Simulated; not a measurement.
# Ca2C (model cell, started as cuprite): phonon inputs changed, part 2 of 2

Wanted: the effect of changed and faulty phonon settings on Ca2C (model cell, started as cuprite).

DFT PBEsol, scalar-relativistic, plane waves, PAW.

So far. Step 2 (Zone-centre response): Before it was imposed, the acoustic sum rule was missed by 6.7e-6 eV/Å². Small misses are needed for a sound result but don't prove that mesh and cutoff are converged. The lowest optical mode is imaginary, 155.2i cm⁻¹, so the energy falls along it. Step 3 (Test: a typed displacement of 0.3 Å): With finite displacements and a typed displacement of 0.3 Å in place of linear response, the modes at Γ move by less than 0.1 cm⁻¹.

The structure was built from a prototype and need not be the compound's stable phase.

## Step 4: Test: response accuracy high

The change under test: response accuracy high. The key sets when the response loops end. Against the base run the input also has a 1×1×1 q mesh.

input.yaml reads:

```yaml
crystal:
  lattice:
    - [5.4921644401, 0.0, 0.0]
    - [0.0, 5.4921644401, 0.0]
    - [0.0, 0.0, 5.4921644401]
  atoms:
    - { symbol: C, position: [0.0, 0.0, 0.0] }
    - { symbol: C, position: [0.5, 0.5, 0.5] }
    - { symbol: Ca, position: [0.25, 0.25, 0.25] }
    - { symbol: Ca, position: [0.75, 0.75, 0.25] }
    - { symbol: Ca, position: [0.75, 0.25, 0.75] }
    - { symbol: Ca, position: [0.25, 0.75, 0.75] }
kpoints:
  mp_grid: { grid: [6, 6, 6] }
hamiltonian:
  xc: pbesol
scf:
  occupations: { method: methfessel_paxton, width: 0.15 }
output:
  eigenvalues: true
phonons:
  method: dfpt
  qmesh: [1, 1, 1]
  temperatures: { t_max: 1000, t_step: 50 }
  qpath:
    path:
      - [[0.0, 0.0, 0.0], [0.0, 0.5, 0.0], [0.5, 0.5, 0.0], [0.0, 0.0, 0.0], [0.5, 0.5, 0.5], [0.0, 0.5, 0.0]]
      - [[0.5, 0.5, 0.5], [0.5, 0.5, 0.0]]
    npoints: 10
  response_accuracy: high
```

Command:

```console
$ dft run input.yaml --threads 8 --pin off --max-ram 14336MiB --backend cpu --events-out ev --progress --plain --runs-dir out
```

Numbers of over 12 decimals in the logs are rounded to 6 here.

The program printed:

```text
[...]
Crystal: 6 atoms, lattice volume = 165.665 Å³
Basis set: ecut = 420 eV, 3239 PW (Γ), exchange–correlation on 80×80×80 points (8 copies of the dense FFT grid, shifted against one another)
Bands: 30, of which v1, the nominal top of the filled ones, is band 24 counted from 1 (23 counted from 0)
Symmetry: 48 space group operations
k-points: 68 of 216 (irreducible under 2 space group operations, time reversal used)
[...]
SCF iter   1: F=—  HF=-7664.081245 eV  |F-HF|=—  |Δ(HF+E_count)|=         —  Δρ=3.84e-3  dr2=2.95e-2  ethr=1.77e-3  ⟨swp⟩=8.6  Hψ=9768  notcnv=0
[...]
SCF iter  10: F=-7664.075313 eV  HF=-7664.075313 eV  |F-HF|=4.55e-12  |Δ(HF+E_count)|=  1.09e-11  S|Δr|=    0.00e0  Δρ=1.62e-8  dr2=5.44e-13  ethr=1.00e-12  ⟨swp⟩=7.2  Hψ=8730  notcnv=0
SCF 1 converged in 10 iterations: F = -7664.075313 eV  dr2 = 5.44e-13
[...]
phonons: the bands overlap, so this run is a metal and interpolates without the dipole-dipole term. If the crystal is really an insulator or semiconductor, its LO-TO splitting is missing
[...]
SCF converged after 10 iterations
[...]
Free energy (F): -7664.075313 eV
[...]
Internal energy: -7664.067025 eV  (E = F + TS)
E sigma→0 (E₀):  -7664.073241 eV
Entropy (-TS):   -0.008288 eV (-1.381 meV/atom)
Fermi energy:    5.326633 eV
[...]
--- Band table (eV; the first three rows and the last of 68) ---
  k-point 0: bands = [... 20 lower, 3.4172, 3.4175, 5.7428, 5.7428, 5.7428, 6.5342, 6.5342, 6.8359, ... 2 higher]
  k-point 1: bands = [... 20 lower, 3.5345, 3.5345, 5.4749, 5.4749, 5.5667, 6.5190, 6.5390, 6.7973, ... 2 higher]
  k-point 2: bands = [... 20 lower, 3.8674, 3.8674, 4.9360, 4.9360, 5.4437, 6.0289, 6.5625, 6.7082, ... 2 higher]
  k-point 67: bands = [... 20 lower, 3.5242, 4.3323, 4.3323, 4.3323, 5.9638, 5.9638, 5.9638, 8.3591, ... 2 higher]
[...]
ASR residual: 9.080e-6 → 0.000e0 eV/Å²; symmetrization residual: 3.111e-8 eV/Å²
  ASR residual per site (eV/Å²): 9.08e-6 9.08e-6 4.66e-6 4.66e-6 4.66e-6 4.66e-6
[...]
--- Phonons (arbitrary-q DFPT): 1 irreducible q on the 1×1×1 mesh ---
  q = [0.0000, 0.0000, 0.0000] (star 1, of the zone-centre solve; hermiticity 1.19e-8, symmetrization 1.44e-9): -155.15 -155.15 -155.15 -0.00 -0.00 0.00 108.77 108.77 108.77 172.86 172.86 257.00 388.44 388.44 388.44 399.73 399.73 399.73
  sum rule: each row above includes the acoustic sum rule's correction from the zone centre's row sums; it moved no ω² by more than (0.45 cm⁻¹)²
  mesh force constants: q→R imaginary residual 0.00e0; ASR residual 9.080e-6 → 0.000e0 eV/Å²; symmetrization residual 7.105e-15 eV/Å²
  interpolated dispersion: 62 rows × 18 modes
[...]
```

It took 18 s on 8 threads of Arm Neoverse V1, shared host; peak memory 1.5 GiB.

This step gave:

| Item | Value |
| --- | --- |
| sum-rule residual before enforcement | 9.08e-6 eV/Å² |
| lowest mode on the q mesh (acoustic modes at Γ apart) | -155.2 cm⁻¹ |
| highest frequency at a solved wavevector (no LO-TO term at Γ) | 399.7 cm⁻¹ |

Frequencies (cm⁻¹) solved at each irreducible wavevector; negative means imaginary. Frequencies by wavevector, by row:

| q in reciprocal lattice units | star | mode 1 | mode 2 | mode 3 | mode 4 | mode 16 | mode 17 | mode 18 |
| --- | --- | --- | --- | --- | --- | --- | --- | --- |
| 0 0 0 | 1 | -155.2 | -155.2 | -155.2 | 0 | 399.7 | 399.7 | 399.7 |

Patterns of degenerate modes are one choice out of their space. The modes at Γ (shares of kinetic energy by element, %) (negative means imaginary):

| mode | frequency (cm⁻¹) | symmetry | C % | Ca % |
| --- | --- | --- | --- | --- |
| 1 | -155.2 | T1u | 30 | 70 |
| 2 | -155.2 | T1u | 30 | 70 |
| 3 | -155.2 | T1u | 30 | 70 |
| 4 | 0.0 | acoustic | 13 | 87 |
| 5 | 0.0 | acoustic | 13 | 87 |
| 6 | 0.0 | acoustic | 13 | 87 |
| 7 | 108.8 | T2u | 0 | 100 |
| 8 | 108.8 | T2u | 0 | 100 |
| 9 | 108.8 | T2u | 0 | 100 |
| 10 | 172.9 | Eu | 0 | 100 |
| 11 | 172.9 | Eu | 0 | 100 |
| 12 | 257.0 | A2u | 0 | 100 |
| 13 | 388.4 | T2g | 100 | 0 |
| 14 | 388.4 | T2g | 100 | 0 |
| 15 | 388.4 | T2g | 100 | 0 |
| 16 | 399.7 | T1u | 57 | 43 |
| 17 | 399.7 | T1u | 57 | 43 |
| 18 | 399.7 | T1u | 57 | 43 |

With response accuracy high the modes at Γ move by less than 0.1 cm⁻¹.

## Step 5: What came out

```
highest optical mode at the zone centre (no LO-TO term), base                          : 400 cm⁻¹
lowest optical zone-centre mode, base                                                  : -155 cm⁻¹
highest optical mode at the zone centre (no LO-TO term), a typed displacement of 0.3 Å : 400 cm⁻¹
lowest optical zone-centre mode, a typed displacement of 0.3 Å                         : -155 cm⁻¹
highest optical mode at the zone centre (no LO-TO term), response accuracy high        : 400 cm⁻¹
lowest optical zone-centre mode, response accuracy high                                : -155 cm⁻¹
```

What this shows: With finite displacements and a typed displacement of 0.3 Å in place of linear response, the modes at Γ move by less than 0.1 cm⁻¹. The program judged the typed step too long and went on with 0.009375 Å, as its log says. With response accuracy high the modes at Γ move by less than 0.1 cm⁻¹. The base run itself has imaginary modes: it ran to its end, but the structure is not a minimum. With no gap, or one that is small against the smearing, the frequencies hang on the k mesh and the smearing, most of all near Kohn anomalies. The starting cell was built on a prototype and not taken from a measurement, so the phase need not exist. These are harmonic frequencies at zero temperature: anharmonic shifts, linewidths and thermal expansion are left out.

[Logs are printed without paths, hosts, clocks, repeated set-up lines and the standing remarks that a program may print on its own settings, such as how far it seeks lower states.]

[Hosts, paths, dates, database ids (printed as entryN), source tags and the programs' standing remarks are cut or masked in the printed files.]
